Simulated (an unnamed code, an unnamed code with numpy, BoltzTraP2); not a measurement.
# K3TeCl (invented, antiperovskite type): Seebeck coefficient, 300 K against p-type doping, fitted and tested on a withheld row

System: K3TeCl (invented, antiperovskite type), 1 Cl, 1 Te and 3 K in the cell, space group Pm-3m. Cell as run: a = 6.582, b = 6.582, c = 6.582 Å, angles 90.0, 90.0, 90.0°, 5 atoms. From the study “Band extrema and thermoelectric coefficients of K3TeCl (invented, antiperovskite type)”.

Method: DFT PBE, scalar-relativistic, plane waves, PAW (unnamed code). Settings shared by all rows: cutoff 420 eV. The valence top is 3-fold degenerate, so holes have several branches whose masses depend on direction. Spin–orbit coupling, left out here, would split a branch off, which lowers the hole density of states and the p-type Seebeck coefficient. Semilocal functionals usually give gaps that are too small, and light masses that are too light along with them. Spin–orbit coupling is left out, which can shift and split bands of the heavier elements. The structure was built on a prototype and is not known to exist; its stability against other structures was not tested.

Boltzmann transport in rigid bands with a constant relaxation time, without phonon drag. Mean of the diagonal.

The table, with one value held back:

| p-type doping (cm⁻³) | Seebeck coefficient, 300 K (μV/K) |
| --- | --- |
| 1.000e17 | 945.9 |
| 1.000e18 | 747.5 |
| 3.000e18 | 652.8 |
| 1.000e19 | 549.2 |
| 3.000e19 | 454.9 |
| 1.000e20 | 352.4 |
| 3.000e20 | ? |
| 1.000e21 | 166.1 |

Q: What Seebeck coefficient, 300 K should the row at p-type doping = 3.000e20 cm⁻³ hold? Fit a suitable law to the other rows.

**Law.** For a non-degenerate semiconductor the Seebeck coefficient moves by (k/e) ln 10 = 198 μV/K for each decade of carriers, a straight line in log10 n. Only rows with |S| over 200 μV/K (a picked bound, near the onset of degeneracy) and past any maximum of |S| are used. In symbols, S = c0 + c1 log10 n, with Seebeck coefficient, 300 K in μV/K.

**Fit.** Least squares on 6 rows: the means are 18.659 for log10 n and 617.117 for the value; the sums about the means are Sxx = 5.80337 and Sxy = -1148.71. So c1 = Sxy/Sxx = -197.938 and c0 = 617.117 − c1 × 18.659 = 4310.44.

| p-type doping (cm⁻³) | log10 n | computed | fit | computed − fit |
| --- | --- | --- | --- | --- |
| 1.000e17 | 17 | 945.9 | 945.49 | 0.41 |
| 1.000e18 | 18 | 747.5 | 747.56 | -0.06 |
| 3.000e18 | 18.477 | 652.8 | 653.14 | -0.34 |
| 1.000e19 | 19 | 549.2 | 549.62 | -0.42 |
| 3.000e19 | 19.477 | 454.9 | 455.20 | -0.30 |
| 1.000e20 | 20 | 352.4 | 351.68 | 0.72 |

The slope is -198 μV/K a decade, 100 % of the non-degenerate 198.

**Prediction.** At p-type doping = 3.000e20 cm⁻³, log10 n = 20.477, so the law predicts 257.26 μV/K. The computed value is 261.2 μV/K, 3.94 above the prediction (1.5 % of it). The row lies beyond the fitted rows, so this is an extrapolation. The miss is 9.3 times the rms residual of the fit, 0.42.

Wall times in the study that this comes from, which may hold more runs than are used here (unnamed code, PBE, K3TeCl, 5 atoms, k-mesh 4×4×4, cutoff 420 eV), all on 4 threads of Intel Xeon 6975P-C (Granite Rapids), shared host:

| run | dense mesh | runs | wall time |
| --- | --- | --- | --- |
| SCF | – | 1 | 1.2 s |
| cell relaxation | – | 3 | 2.1 to 6.9 s each |
| SCF, dense-mesh levels and bands, from a saved state | 8×8×8 | 1 | 4.1 s |
| SCF and states at listed k-points, from a saved state | – | 1 | 6.6 s |

[Hosts, paths, dates, database ids (printed as entryN), source tags and the programs' standing remarks are cut or masked in the printed files.]
